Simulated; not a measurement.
# From PBEsol to G0W0: SnSeS (1T monolayer)

Wanted: the fundamental gap of SnSeS (1T monolayer) with a many-body correction, and what it costs.

Calculated with an electronic-structure code; PBEsol, then G0W0 on it, plane waves, PAW.

**1. Starting point**

The cell holds 3 atoms: 1 Sn, 1 S and 1 Se. Its edges and angles: a = 3.697 Å, b = 3.697 Å, c = 29.300 Å, α = 90.0°, β = 90.0°, γ = 120.0°. Vacuum lies along c.

The structure was relaxed with PBEsol-D3(BJ). The runs that relaxed it are not among those shown. The Coulomb interaction is cut off across the vacuum.

**2. The PBEsol band structure**

The cheap functional maps the bands first; the places of the edges decide which points the dearer methods must see.

This step: DFT, PBEsol, plane waves, PAW; PAW set soft_1.

File input.yaml:

```yaml
crystal:
  lattice:
    - [3.6969576326, 0.0, 0.0]
    - [-1.8484788163, 3.2016592265, 0.0]
    - [0.0, 0.0, 29.3]
  atoms:
    - { symbol: Sn, position: [0.0, 0.0, 0.5026077827] }
    - { symbol: S, position: [0.3333333333, 0.6666666667, 0.5523910675] }
    - { symbol: Se, position: [0.6666666667, 0.3333333333, 0.4476089325] }
  periodic: [true, true, false]
kpoints:
  mp_grid: { grid: [6, 6, 1] }
  band_path:
    path:
      - [0, 0, 0]
      - [0.5, 0, 0]
      - [0.3333333333333, 0.3333333333333, 0]
      - [0, 0, 0]
    npoints: 10
hamiltonian:
  xc: pbesol
  pseudopotentials: { kind: paw, paw: { folder: soft_1 }, xc_functional: pbe }
scf:
  occupations: { method: fermi_dirac, width: 0.02 }
  n_extra_bands: 5
output:
  eigenvalues: true
  write_density: true
  write_potential: true
  elf: true
  volumetric_format: npy
```

Started as:

```console
$ dft run input.yaml --threads 4 --pin off --max-ram 17510MiB --backend cpu --events-out ev --progress --plain --runs-dir out
```

Numbers of over 12 decimals in the logs are rounded to 6 here.

What it wrote:

```text
scf.n_extra_bands = 5 over 18 filled bands (N_el = 36.0): the run solves 23 bands
Engine: dft, aarch64-unknown-linux-gnu
Pseudopotentials: kind: paw
Pseudopotential: Sn, paw, valence charge 14, recommended cutoff 420 eV (normal), soft_1/Sn.paw
Pseudopotential: S, paw, valence charge 6, recommended cutoff 420 eV (normal), soft_1/S.paw
Pseudopotential: Se, paw, valence charge 16, recommended cutoff 420 eV (normal), soft_1/Se.paw
Functional definition: PBEsol
  exchange = pbesol_x
  correlation = pbesol_c
Crystal: 3 atoms, lattice volume = 346.806 Å³
Basis set: ecut = 420 eV, 6829 PW (Γ)
Bands: 23, of which v1, the nominal top of the filled ones, is band 18 counted from 1 (17 counted from 0)
Symmetry: 6 space group operations
Space group: P3m1 (ITA 156), of the structure as read, at distance tolerance 7.0e-5 Å
k-points: 7 of 36 (time reversal used)
Non-local potential: Sn, projectors of the file, l = 0: 2, l = 1: 2, l = 2: 2, l = 3: 1
Non-local potential: S, projectors of the file, l = 0: 2, l = 1: 2, l = 2: 1
Non-local potential: Se, projectors of the file, l = 0: 2, l = 1: 2, l = 2: 3, l = 3: 1
PAW form: soft (Blöchl's): semilocal exchange-correlation on the pseudo side does not see the compensation charge
PAW frozen core: Sn, regenerated for the run's functional, and the local potential with it (the file was generated under x = pbe(κ = 0.804, μ = 0.219515), c = pbe(β = 0.066725))
PAW frozen core: S, regenerated for the run's functional, and the local potential with it (the file was generated under x = pbe(κ = 0.804, μ = 0.219515), c = pbe(β = 0.066725))
PAW frozen core: Se, regenerated for the run's functional, and the local potential with it (the file was generated under x = pbe(κ = 0.804, μ = 0.219515), c = pbe(β = 0.066725))
PAW one-centre angular grid: Sn, 590 points (default); XC on 64 Gauss nodes
PAW one-centre angular grid: S, 110 points (default); XC on 64 Gauss nodes
PAW one-centre angular grid: Se, 590 points (default); XC on 64 Gauss nodes
Initial density: superposition of atomic densities (neutral atoms: chi_scale 0, normalization atom)
Initial wavefunctions: pseudopotential atomic-orbital guess
Functional: x = pbesol(κ = 0.804, μ = 0.123457), c = pbesol(β = 0.046)
SCF iter   1: F=—  HF=-12260.394043 eV  |F-HF|=—  |Δ(HF+E_count)|=         —  Δρ=1.57e-2  dr2=1.29e0  ethr=3.10e-3  ⟨swp⟩=17.4  Hψ=1447  notcnv=0
preconditioner: auto → none  [insulator: Δε(μ)=1.172 eV  Ē_g=15.852 eV  σ=0.020 eV  W_gap=1.00  n_scr=16 (ndim 8)  ℏωp=10.2 eV  f_vac=0.762  D(μ)=0.00/eV (n_scr^D=0)  ε∞_Penn≈1.4]
SCF iter   2: F=—  HF=-12260.118370 eV  |F-HF|=—  |Δ(HF+E_count)|=   2.76e-1  Δρ=8.18e-3  dr2=7.13e-1  ethr=3.10e-3  ⟨swp⟩=5.0  Hψ=431  notcnv=0  defer=7
SCF iter   3: F=—  HF=-12260.197579 eV  |F-HF|=—  |Δ(HF+E_count)|=   7.92e-2  Δρ=7.12e-3  dr2=1.74e0  ethr=1.98e-3  ⟨swp⟩=5.3  Hψ=317  notcnv=0  defer=7  recentre
SCF iter   4: F=—  HF=-12260.029788 eV  |F-HF|=—  |Δ(HF+E_count)|=   1.68e-1  Δρ=4.21e-3  dr2=1.88e-1  ethr=1.98e-3  ⟨swp⟩=4.4  Hψ=294  notcnv=0  defer=6
SCF iter   5: F=—  HF=-12260.008773 eV  |F-HF|=—  |Δ(HF+E_count)|=   2.10e-2  Δρ=1.78e-3  dr2=7.60e-3  ethr=5.23e-4  ⟨swp⟩=3.3  Hψ=261  notcnv=0  defer=6
SCF iter   6: F=—  HF=-12260.008027 eV  |F-HF|=—  |Δ(HF+E_count)|=   7.47e-4  Δρ=2.31e-4  dr2=2.30e-4  ethr=2.11e-5  ⟨swp⟩=3.4  Hψ=328  notcnv=0  defer=6
SCF iter   7: F=—  HF=-12260.008016 eV  |F-HF|=—  |Δ(HF+E_count)|=   1.07e-5  Δρ=8.22e-5  dr2=1.06e-5  ethr=6.40e-7  ⟨swp⟩=3.0  Hψ=288  notcnv=0  defer=6
SCF iter   8: F=—  HF=-12260.008006 eV  |F-HF|=—  |Δ(HF+E_count)|=   1.02e-5  Δρ=1.99e-5  dr2=2.45e-6  ethr=2.95e-8  ⟨swp⟩=3.1  Hψ=338  notcnv=0  defer=6
SCF iter   9: F=-12260.008005 eV  HF=-12260.008005 eV  |F-HF|=5.26e-9  |Δ(HF+E_count)|=   4.61e-7  Δρ=4.95e-6  dr2=5.33e-8  ethr=2.78e-10  ⟨swp⟩=13.4  Hψ=950  notcnv=0
SCF 1 converged in 9 iterations: F = -12260.008005 eV  dr2 = 5.33e-8
  greatest PAW one-centre occupation: 1.000 electrons in one spin orbital (limit 2), on the Se atom at site 2 (counted from 0), in its partial waves of l = 2
NSCF: frozen V_eff on 31 k-points
WARN: The output density's exchange-correlation potential varies sharply where the density is thin. Do not read a vacuum level from v_tot or v_xc, or from such a field of the output density. On a cell that repeats whose density bears no net charge and no dipole along the vacuum's axis use v_es (v_loc + v_h of the components); under efield.dipole_correction with no amplitude use v_es + v_field, which holds any externa [...]
SCF converged after 9 iterations
Free energy (F): -12260.008005 eV
Harris-Foulkes:  -12260.008005 eV  (|F-HF|=5.26e-9)
Internal energy: -12260.008005 eV  (E = F + TS)
E sigma→0 (E₀):  -12260.008005 eV
Fermi energy:    -5.645590 eV
--- Per-component energies (eV) ---
  E_band       = -980.390079
  E_kinetic    = 385.380316
  E_local      = -62340.086185  (includes V_loc(G=0)·N_el)
  E_nonlocal   = -170.927181
  E_hartree    = 30961.744364
  E_xc         = -296.535642
  E_vxc        = -252.460643  (∫ρ·V_xc dr)
  E_paw        = -6976.797232  (= ΣΔE_a)
  E_vpaw       = -525.779657  (= ΣTr[D̂ρ^β])
  E_aug_tail   = -0.000085  (compensation charges beyond the density's cutoff)
  E_ewald      = 26175.858400
  E_core_change = 1.355241  (= ΣΔE_core)
  E_smearing   = -0.000000  (= −TS)
  E_closure    = 0.000000  (closes the sum)
  Σ components = -12260.008005   (vs F -12260.008005, Δ=0.00e0)
--- Band table (eV; the first three rows and the last of 7) ---
  k-point 0: bands = [... 14 lower, -7.0471, -7.0471, -6.0781, -6.0781, -4.2634, -2.8130, -1.2580, -1.2580, ... 1 higher]
  k-point 1: bands = [... 14 lower, -7.5830, -7.4886, -7.2648, -6.1713, -3.6609, -2.0459, -0.9645 (-0.9646°), -0.6677, ... 1 higher]
  k-point 2: bands = [... 14 lower, -8.6083, -8.3515, -7.0431, -6.4390, -4.6533, -1.8075, -0.6120, -0.1124, ... 1 higher]
  k-point 6: bands = [... 14 lower, -9.9828, -9.7087, -7.2467, -7.0839, -4.0979, -0.7551, -0.6508, 0.7298, ... 1 higher]
  ° read free of the cell's end (the report's vacuum.weakly_bound_levels)
```

Elapsed: 5.7 s, on 4 threads of Arm Neoverse V1, shared host; peak memory 0.57 GiB.

This step gave:

```
filled bands                    : 18
gap                             : 0.8725 eV
valence top at                  : Γ
conduction bottom at            : M
least direct gap                : 1.368 eV
cell height                     : 29.30 Å
thickness between outer atoms   : 3.070 Å
ionisation potential (top face) : 6.234 eV
electron affinity (top face)    : 5.361 eV
```

The gap is indirect, with the least direct gap 0.50 eV higher.

Electronic bands along the path, in eV, zero at the top of the highest nominally filled band:

```csv
point,band 15,band 16,band 17,band 18,band 19,band 20,band 21,band 22
Γ,-0.97,-0.97,0.00,0.00,1.81,3.27,4.82,4.82
halfway,-2.13,-1.92,-1.08,-0.22,2.00,4.24,5.58,5.79
M,-2.58,-2.56,-0.94,-0.50,0.87,4.12,5.44,5.63
halfway,-3.47,-2.81,-1.12,-0.90,1.69,5.16,5.43,5.85
K,-3.90,-3.63,-1.17,-1.01,1.98,5.32,5.43,6.81
halfway,-3.13,-1.73,-1.17,-0.67,2.36,4.91,5.19,5.80
Γ,-0.97,-0.97,0.00,0.00,1.81,3.27,4.82,4.82
```

Valence density in the ca plane at fractional y = 0.000, with atoms of Sn within 0.2 Å of it. It is the smooth field of the valence electrons, not physical close to the nuclei.

Ten steps, logarithmic in the rise over the least value, from '0' (0 e/Å³) to '9' (11 e/Å³), each cell a mean:
```
00000000000000000000124799742100000000000000
00000000000000000001123577532100000000000000
00000000000000000011222333322210000000000000
00000000000000000112222222222221000000000000
00000000000000000122332211223321000000000000
00000000000000000122332211223221000000000000
00000000000000000012222222222211000000000000
00000000000000000011223455422110000000000000
00000000000000000001123688632100000000000000
00000000000000000000124899842100000000000000
```
Columns run along c (16.0 Å, from fractional 0.20 to 0.75 of the cell), rows up along a (3.7 Å). Atoms in or near the plane, at fractional coordinates: Sn at (0.50, 0.00).

Electrostatic potential energy in the ca plane at fractional y = 0.000, with atoms of Sn within 0.2 Å of it. With pseudopotentials it is smooth inside the atoms' cores, unlike the true potential.

Ten even steps from '0' (-26 eV) to '9' (0 eV), each cell a mean:
```
99999999999999999999861177016899999999999999
99999999999999999999873000047899999999999999
99999999999999999998876422478899999999999999
99999999999999999987777777777789999999999999
99999999999999999987667888877789999999999999
99999999999999999987677888877789999999999999
99999999999999999988777655678889999999999999
99999999999999999998875100267899999999999999
99999999999999999999872033027899999999999999
99999999999999999999860299216899999999999999
```
Columns run along c (16.0 Å, from fractional 0.20 to 0.75 of the cell; values clipped at the 3rd and 97th percentile), rows up along a (3.7 Å). Atoms in or near the plane, at fractional coordinates: Sn at (0.50, 0.00).

(Part 1 of 2 ends here.)

[Paths, hosts, dates, memory and timing lines, banners, echoed tables and standing remarks are left out of the program output.]

[Logs are printed without paths, hosts, clocks, repeated set-up lines and the standing remarks that a program may print on its own settings, such as how far it seeks lower states.]

[Runs of the session that timed out or met a known fault of the program may be left out.]

[Cells called generated may have been cut or substituted from an entry of the Crystallography Open Database or the Materials Project.]

[Hosts, paths, dates, database ids (printed as entryN), source tags and the programs' standing remarks are cut or masked in the printed files.]
